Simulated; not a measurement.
# W(100) slab, 5 layers, mode at q = (-0.5, -0.5, 0) of 100.8i cm⁻¹, pattern of space group no. 13: energy from the parent against largest atomic shift, fitted and tested on a withheld row

System: W(100) slab, 5 layers, mode at q = (-0.5, -0.5, 0) of 100.8i cm⁻¹, pattern of space group no. 13, 10 W in the cell. Cell as run: a = 4.356, b = 4.356, c = 36.460 Å, angles 90.0, 90.0, 90.0°, 10 atoms. From the study “W(100) slab, 5 layers: following an unstable mode”.

Method: DFT PBEsol, scalar-relativistic, plane waves, PAW; PAW set soft_1. Settings shared by all rows: cutoff 420 eV, Methfessel-Paxton occupations, smearing width 0.2 eV. Each path keeps the symmetry of its pattern, so a lower phase may lie along a pattern not tried. The q mesh stands for a supercell only 6.2 Å across, so branches between the solved wavevectors are rough. In a sheet or slab the interpolated bending branch near Γ is rough, since the rotational sum rule isn't imposed. Spin-orbit coupling is left out, which can matter for the heavy elements here. The starting cell was built on a prototype and not taken from a measurement.

Results; the value marked ? is withheld:

```tsv
largest atomic shift (Å)	energy from the parent (meV/atom)
0	0.00
0.04	-2.33
0.08	-8.48
0.14	-21.32
0.22	?
0.32	7.36
```

Q: What energy from the parent should the row at largest atomic shift = 0.22 Å hold? Fit a suitable law to the other rows.

**Law.** Measured from the parent, where it is zero, the energy is expanded in even powers of the amplitude, as for a mode whose two signs are alike. In symbols, E = c2 u² + c4 u⁴ + c6 u⁶, with energy from the parent in meV/atom.

**Fit.** Least squares on 4 rows gives c2 = -1450.47, c4 = 19374.4 and c6 = -44020.4.

```tsv
largest atomic shift (Å)	computed	fit	computed − fit
0.04	-2.33	-2.271	-0.059
0.08	-8.48	-8.501	0.021
0.14	-21.32	-21.318	-0.002
0.32	7.36	7.361	-0.001
```

The quadratic term is negative, so the parent is unstable along this mode; the fit's minimum lies at u = 0.21 Å, 30.1 meV/atom down.

**Prediction.** At largest atomic shift = 0.22 Å the law predicts -29.808 meV/atom. The computed value is -29.67 meV/atom, 0.138 above the prediction (0.5 % of it). The row lies between fitted rows, so this is an interpolation.

Wall times in the study that this comes from, which may hold more runs than are used here (PBEsol, W, cutoff 420 eV), all on 8 threads of Arm Neoverse V1, shared host:

| run | atoms | k-mesh | q-mesh | runs | wall time |
| --- | --- | --- | --- | --- | --- |
| SCF | 5 | 6×6×1 | – | 1 | 2.1 s |
| cell relaxation | 5 | 6×6×1 | – | 1 | 19 s |
| cell relaxation | 5 | 12×12×1 | – | 2 | 23 to 32 s each |
| DFPT phonons | 5 | 12×12×1 | – | 1 | 3 min |
| DFPT phonons | 5 | 12×12×1 | 2×2×1 | 1 | 8.6 min |
| SCF | 10 | 8×8×1 | – | 19 | 9.5 to 33 s each |
| cell relaxation | 10 | 8×8×1 | – | 2 | 1.9 to 2.6 min each |

[Logs are printed without paths, hosts, clocks, repeated set-up lines and the standing remarks that a program may print on its own settings, such as how far it seeks lower states.]

[Hosts, paths, dates, database ids (printed as entryN), source tags and the programs' standing remarks are cut or masked in the printed files.]
